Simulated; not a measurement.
# PtSe2 (1T monolayer): a sound gap and some common mistakes

A sound PBE run on PtSe2 (1T monolayer) is set beside faulty ones.

Main program and level: unnamed code; DFT, PBE, plane waves, PAW.

**1. The structure**

The cell holds 3 atoms: 1 Pt and 2 Se. Its edges and angles: a = 3.750 Å, b = 3.750 Å, c = 30.062 Å, α = 90.0°, β = 90.0°, γ = 120.0°. Vacuum lies along c.

The structure was relaxed with PBE. The runs that relaxed it are not among those shown. Spin-orbit coupling is left out unless a step names it. The default PAW set here is soft_2. Its files were made with PBE. The Coulomb interaction is cut off across the vacuum.

**2. The sound run: PBE bands**

Levels along a band path, at the cheap level, show where the edges lie and whether the meshes to come will hold them.

input.yaml reads:

```yaml
crystal:
  lattice:
    - [3.7504539886, 0.0, 0.0]
    - [-1.8752269943, 3.2479884299, 0.0]
    - [0.0, 0.0, 30.0620632936]
  atoms:
    - { symbol: Pt, position: [0.0, 0.0, 0.2993806484] }
    - { symbol: Se, position: [0.3333333333, 0.6666666667, 0.3428075459] }
    - { symbol: Se, position: [0.6666666667, 0.3333333333, 0.2559537508] }
  periodic: [true, true, false]
kpoints:
  mp_grid: { grid: [12, 12, 1] }
  band_path:
    path:
      - [0, 0, 0]
      - [0.5, 0, 0]
      - [0.3333333333333, 0.3333333333333, 0]
      - [0, 0, 0]
    npoints: 10
hamiltonian:
  xc: pbe
scf:
  occupations: { method: fermi_dirac, width: 0.02 }
  n_extra_bands: 5
output:
  eigenvalues: true
  forces: true
  stress: true
  write_density: true
  write_potential: true
  elf: true
  volumetric_format: npy
```

Command:

```
dft run input.yaml --threads 3 --pin off --max-ram 92160MiB --backend cuda --events-out ev --progress --plain --runs-dir out --devices 1 --max-vram 13GiB  # rebuilt from the run's record
```

Numbers of over 12 decimals in the logs are rounded to 6 here.

The program printed:

```text
scf.n_extra_bands = 5 over 25 filled bands (N_el = 50.0): the run solves 30 bands
GPUs: using 1 of 1 available (devices: 1).
Engine: dft, x86_64-unknown-linux-gnu
Pseudopotentials: kind: paw
Pseudopotential: Pt, paw, valence charge 18, recommended cutoff 420 eV (normal), Pt.paw
Pseudopotential: Se, paw, valence charge 16, recommended cutoff 420 eV (normal), Se.paw
Functional definition: PBE
  parameter kappa = 0.804
  parameter beta = 0.066725
  exchange = pbe_x(kappa = kappa, mu = beta*pi^2/3)
  correlation = pbe_c(beta = beta)
device memory: the entry about to start is reckoned to put 3.0 GiB on a device that reports 42.1 GiB free (of which the cap on the GPU budget leaves the run 13.0 GiB)
GPU FFT provider: cuFFT
GPU libraries: cuBLAS 13.8.2, cuFFT 12.4.0, cuSOLVER 12.3.4
Crystal: 3 atoms, lattice volume = 366.199 Å³
Basis set: ecut = 420 eV, 7157 PW (Γ), exchange–correlation on 54×54×432 points (8 copies of the dense FFT grid, shifted against one another)
Bands: 30, of which v1, the nominal top of the filled ones, is band 25 counted from 1 (24 counted from 0)
Symmetry: 12 space group operations
Space group: P-3m1 (ITA 164), of the structure as read, at distance tolerance 7.2e-5 Å
k-points: 19 of 144
Non-local potential: Pt, projectors of the file, l = 0: 3, l = 1: 2, l = 2: 2, l = 3: 1
Non-local potential: Se, projectors of the file, l = 0: 2, l = 1: 2, l = 2: 3, l = 3: 1
PAW form: soft (Blöchl's): semilocal exchange-correlation on the pseudo side does not see the compensation charge
PAW one-centre angular grid: Pt, 590 points (default); XC on 64 Gauss nodes
PAW one-centre angular grid: Se, 590 points (default); XC on 64 Gauss nodes
Initial density: superposition of atomic densities (neutral atoms: chi_scale 0, normalization atom), corrected by the library's trained network
Initial wavefunctions: pseudopotential atomic-orbital guess
GPU buffer pool allocated for 157464 grid points (all kernels)
GPU transforms: local potential and band sums: pruned to the plane-wave sphere, on 25×25×216
Functional: x = pbe(κ = 0.804, μ = 0.219515), c = pbe(β = 0.066725)
SCF iter   1: F=—  HF=-23462.364137 eV  |F-HF|=—  |Δ(HF+E_count)|=         —  Δρ=1.25e-3  dr2=5.61e-3  ethr=1.77e-3  ⟨swp⟩=13.8  Hψ=3593  notcnv=0
preconditioner: auto → Resta (q_TF=auto, 1.958 Å⁻¹)  ε∞=2.0  [insulator: Δε(μ)=1.412 eV  Ē_g=9.283 eV  σ=0.020 eV  W_gap=1.00  n_scr=36 (ndim 8)  ℏωp=9.1 eV  f_vac=0.793  D(μ)=0.00/eV (n_scr^D=0)  ε∞_Penn≈2.0  vacuum switching on, ρ_ref=6.2e-3 e/Å³]
SCF iter   2: F=—  HF=-23462.359677 eV  |F-HF|=—  |Δ(HF+E_count)|=   4.46e-3  Δρ=7.24e-4  dr2=3.15e-3  ethr=1.12e-5  ⟨swp⟩=4.2  Hψ=1648  notcnv=0  defer=19
SCF iter   3: F=—  HF=-23462.359444 eV  |F-HF|=—  |Δ(HF+E_count)|=   2.33e-4  Δρ=3.78e-4  dr2=3.57e-4  ethr=6.31e-6  ⟨swp⟩=2.9  Hψ=875  notcnv=0  defer=19
SCF iter   4: F=—  HF=-23462.359492 eV  |F-HF|=—  |Δ(HF+E_count)|=   4.83e-5  Δρ=8.94e-5  dr2=2.20e-5  ethr=7.14e-7  ⟨swp⟩=3.3  Hψ=1059  notcnv=0  defer=19
SCF iter   5: F=—  HF=-23462.359829 eV  |F-HF|=—  |Δ(HF+E_count)|=   3.37e-4  Δρ=1.76e-5  dr2=5.88e-7  ethr=4.40e-8  ⟨swp⟩=3.1  Hψ=978  notcnv=0  defer=19
SCF iter   6: F=-23462.359831 eV  HF=-23462.359831 eV  |F-HF|=6.48e-8  |Δ(HF+E_count)|=   1.54e-6  Δρ=4.38e-6  dr2=4.58e-8  ethr=2.00e-10  ⟨swp⟩=25.6  Hψ=6524  notcnv=0
SCF 1 converged in 6 iterations: F = -23462.359831 eV  dr2 = 4.58e-8
[...]
device memory: the entry about to start is reckoned to put 3.3 GiB on a device that reports 45.9 GiB free (of which the cap on the GPU budget leaves the run 13.0 GiB)
NSCF: frozen V_eff on 31 k-points
WARN: The input density's exchange-correlation potential varies sharply where the density is thin. Do not read a vacuum level from v_tot or v_xc, or from such a field of the output density. On a cell that repeats whose density bears no net charge and no dipole along the vacuum's axis use v_es (v_loc + v_h of the components); under efield.dipole_correction with no amplitude use v_es + v_field, which holds any external [...]
SCF converged after 6 iterations
Free energy (F): -23462.359831 eV
Harris-Foulkes:  -23462.359831 eV  (|F-HF|=6.48e-8)
Internal energy: -23462.359831 eV  (E = F + TS)
E sigma→0 (E₀):  -23462.359831 eV
Fermi energy:    -5.022155 eV
--- Per-component energies (eV) ---
  E_band       = -1846.651266
  E_kinetic    = 872.325851
  E_local      = -121787.800805  (includes V_loc(G=0)·N_el)
  E_nonlocal   = -990.865656
  E_hartree    = 60205.410833
  E_xc         = -469.372543
  E_vxc        = -498.063720  (∫ρ·V_xc dr)
  E_paw        = -13277.745785  (= ΣΔE_a)
  E_vpaw       = 146.929558  (= ΣTr[D̂ρ^β])
  E_aug_tail   = -0.001008  (compensation charges beyond the density's cutoff)
  E_ewald      = 51985.689281
  E_smearing   = -0.000000  (= −TS)
  E_closure    = 0.000000  (closes the sum)
  Σ components = -23462.359831   (vs F -23462.359831, Δ=0.00e0)
--- Forces (eV/Å), atoms counted from 1 ---
  atom   1  Pt     0.00000000     0.00000000     0.00000000
  atom   2  Se     0.00000000    -0.00000000     0.01433464
  atom   3  Se    -0.00000000     0.00000000    -0.01433464
  max |Σ_I F_I| component: 0.00e0 eV/Å
--- 2D stress c σ (N/m, compression-positive) ---
       -0.018602       0.000000       0.000000
        0.000000      -0.018602       0.000000
        0.000000       0.000000       0.000000
  P = ½ c Tr σ = -0.0186 N/m
--- Band table (eV; the first three rows and the last of 19) ---
  k-point 0: bands = [... 21 lower, -6.9096, -6.2741, -5.7392, -5.7392, -2.7766, -2.7766, -1.2072 (-1.2072°), -0.4593, ... 1 higher]
  k-point 1: bands = [... 21 lower, -7.1665, -6.1457, -5.7729, -5.7372, -3.2569, -2.8861, -0.9435 (-0.9437°), -0.3292, ... 1 higher]
  k-point 2: bands = [... 21 lower, -7.6247, -5.9202, -5.8633, -5.8116, -4.0668, -3.0834, -0.3828 (-0.3833°), -0.0509, ... 1 higher]
  k-point 18: bands = [... 21 lower, -8.1874, -7.8829, -6.6697, -6.6697, -3.9115, -3.9115, 0.3833, 2.4510, ... 1 higher]
  ° read free of the cell's end (the report's vacuum.weakly_bound_levels)
```

Wall time 4.8 s (1 × NVIDIA H100 80GB HBM3 (shared by 6 runs) with 3 threads of AMD EPYC 7R13 (Zen 3), shared host); peak memory 1.1 GiB; 5.2 s of CPU time.

Numbers from this step:

| Item | Value |
| --- | --- |
| filled bands | 25 |
| gap | 1.409 eV |
| valence top at | k = (0.033, 0.033, 0.000) |
| conduction bottom at | k = (0.000, 0.250, 0.000) |
| least direct gap | 1.552 eV |

The gap is indirect, with the least direct gap 0.14 eV higher.

**3. Faulty input 1**

input.yaml, the sections that differ from step 2:

```yaml
kpoints:
  mp_grid: { grid: [12, 12, 1] }
  band_path:
    path:
      - [0.0, 0.0, 0.0]
      - [0.5, 0.0, 0.0]
      - [0.3333333333, 0.3333333333, 0.0]
      - [0.0333333333, 0.0333333333, 0.0]
      - [0.0, 0.25, 0.0]
      - [0.2, 0.0, 0.0]
    npoints: 1
scf:
  occupations: { method: fermi_dirac, width: 1.5 }
  n_extra_bands: 14
# crystal, hamiltonian, output: as in step 2
```

The program printed:

```text
scf.n_extra_bands = 14 over 25 filled bands (N_el = 50.0): the run solves 39 bands
GPUs: using 1 of 1 available (devices: 1).
Engine: dft, x86_64-unknown-linux-gnu
Pseudopotentials: kind: paw
Pseudopotential: Pt, paw, valence charge 18, recommended cutoff 420 eV (normal), Pt.paw
Pseudopotential: Se, paw, valence charge 16, recommended cutoff 420 eV (normal), Se.paw
Functional definition: PBE
  parameter kappa = 0.804
  parameter beta = 0.066725
  exchange = pbe_x(kappa = kappa, mu = beta*pi^2/3)
  correlation = pbe_c(beta = beta)
device memory: the entry about to start is reckoned to put 3.6 GiB on a device that reports 66.3 GiB free (of which the cap on the GPU budget leaves the run 13.0 GiB)
GPU FFT provider: cuFFT
GPU libraries: cuBLAS 13.8.2, cuFFT 12.4.0, cuSOLVER 12.3.4
Crystal: 3 atoms, lattice volume = 366.199 Å³
Basis set: ecut = 420 eV, 7157 PW (Γ), exchange–correlation on 54×54×432 points (8 copies of the dense FFT grid, shifted against one another)
Bands: 39, of which v1, the nominal top of the filled ones, is band 25 counted from 1 (24 counted from 0)
Symmetry: 12 space group operations
Space group: P-3m1 (ITA 164), of the structure as read, at distance tolerance 7.2e-5 Å
k-points: 19 of 144
Non-local potential: Pt, projectors of the file, l = 0: 3, l = 1: 2, l = 2: 2, l = 3: 1
Non-local potential: Se, projectors of the file, l = 0: 2, l = 1: 2, l = 2: 3, l = 3: 1
PAW form: soft (Blöchl's): semilocal exchange-correlation on the pseudo side does not see the compensation charge
PAW one-centre angular grid: Pt, 590 points (default); XC on 64 Gauss nodes
PAW one-centre angular grid: Se, 590 points (default); XC on 64 Gauss nodes
Initial density: superposition of atomic densities (neutral atoms: chi_scale 0, normalization atom), corrected by the library's trained network
Initial wavefunctions: pseudopotential atomic-orbital guess
GPU buffer pool allocated for 157464 grid points (all kernels)
GPU transforms: local potential and band sums: pruned to the plane-wave sphere, on 25×25×216
Functional: x = pbe(κ = 0.804, μ = 0.219515), c = pbe(β = 0.066725)
SCF iter   1: F=—  HF=-23468.447302 eV  |F-HF|=—  |Δ(HF+E_count)|=         —  Δρ=1.11e-2  dr2=9.38e-1  ethr=1.77e-3  ⟨swp⟩=13.2  Hψ=5004  notcnv=0
preconditioner: auto → LDOS  [metal: Δε(μ)=1.412 eV  Ē_g=12.028 eV  σ=1.500 eV  W_gap=0.23  n_scr=36 (ndim 8)  ℏωp=9.1 eV  f_vac=0.793  D(μ)=1.79/eV (n_scr^D=8)  β→1.0]
SCF iter   2: F=—  HF=-23468.317784 eV  |F-HF|=—  |Δ(HF+E_count)|=   1.30e-1  Δρ=1.66e-3  dr2=9.27e-2  ethr=1.77e-3  ⟨swp⟩=2.5  Hψ=1079  notcnv=0
SCF iter   3: F=—  HF=-23468.291245 eV  |F-HF|=—  |Δ(HF+E_count)|=   2.65e-2  Δρ=8.79e-4  dr2=7.51e-3  ethr=1.85e-4  ⟨swp⟩=5.4  Hψ=1577  notcnv=0
SCF iter   4: F=—  HF=-23468.290463 eV  |F-HF|=—  |Δ(HF+E_count)|=   7.81e-4  Δρ=4.66e-4  dr2=1.97e-3  ethr=1.50e-5  ⟨swp⟩=7.2  Hψ=2669  notcnv=0
SCF iter   5: F=—  HF=-23468.289924 eV  |F-HF|=—  |Δ(HF+E_count)|=   5.39e-4  Δρ=1.07e-4  dr2=1.05e-4  ethr=3.94e-6  ⟨swp⟩=5.2  Hψ=1877  notcnv=0
SCF iter   6: F=—  HF=-23468.289903 eV  |F-HF|=—  |Δ(HF+E_count)|=   2.16e-5  Δρ=2.13e-5  dr2=4.88e-6  ethr=2.09e-7  ⟨swp⟩=9.2  Hψ=3532  notcnv=0
SCF iter   7: F=—  HF=-23468.290205 eV  |F-HF|=—  |Δ(HF+E_count)|=   3.02e-4  Δρ=6.58e-6  dr2=1.20e-7  ethr=9.75e-9  ⟨swp⟩=9.5  Hψ=3023  notcnv=0
SCF iter   8: F=-23468.290208 eV  HF=-23468.290207 eV  |F-HF|=2.04e-8  |Δ(HF+E_count)|=   2.92e-6  Δρ=2.92e-6  dr2=3.20e-8  ethr=2.00e-10  ⟨swp⟩=18.8  Hψ=11065  notcnv=0
WARN: the highest band holds 2.976e-3 of 2 at k-index 12, k = (0.1667, 0.1667, 0.0000), over the threshold 1e-3 (by scf.eigensolver.empty_state_threshold) — raise scf.n_extra_bands (try 123 bands in all)
Error: refused after 8 iterations: slab_electrons_in_vacuum = 4.86e-4 (threshold 1.00e-6); electrons that its smearing lays highest leave the slab for the vacuum on both its sides, from a quarter of the vector that does not repeat out to the cut: the least energy of a wave there at their k-point stands 3.2 eV under their level, and 4.86e-4 e/Å² of theirs stand a quarter out or further, so that the energy and levels can hang on that vector's length. Under a cutoff below the recommended one the basis itself can leave a density there or draw electrons out: first raise basis.ecutwfc. Narrow scf.occupations.width, or fill by another scf.occupations.method. [rest of the remark cut]
```

Wall time 6.2 s (1 × NVIDIA H100 80GB HBM3 (shared by 6 runs) with 3 threads); peak memory 0.97 GiB.

What is the fault?

Residual by cycle:

cycle, log10 residual and a bar from the least value:
```
        1        0.0 ##############################
        2       -1.0 ##########################
        3       -2.1 ######################
        4       -2.7 ###################
        5       -4.0 ##############
        6       -5.3 #########
        7       -6.9 ##
        8       -7.5
```

The run ended with an error.

After 8 cycles the residual stands at 3.2e-8.

The program's message: “Error: refused after 8 iterations: slab_electrons_in_vacuum = 4.86e-4 (threshold 1.00e-6); electrons that its smearing lays highest leave the slab for the vacuum on both its sides, from a quarter of t …”

The fault: smearing of electronvolts. Such a width moves electrons across the gap and changes the density.

(Part 1 of 2 ends here.)

[Paths, hosts, dates, memory and timing lines, banners, echoed tables and standing remarks are left out of the program output.]

[Logs are printed without paths, hosts, clocks, repeated set-up lines and the standing remarks that a program may print on its own settings, such as how far it seeks lower states.]

[Runs of the session that timed out or met a known fault of the program may be left out.]

[Cells called generated may have been cut or substituted from an entry of the Crystallography Open Database or the Materials Project.]

[Hosts, paths, dates, database ids (printed as entryN), source tags and the programs' standing remarks are cut or masked in the printed files.]
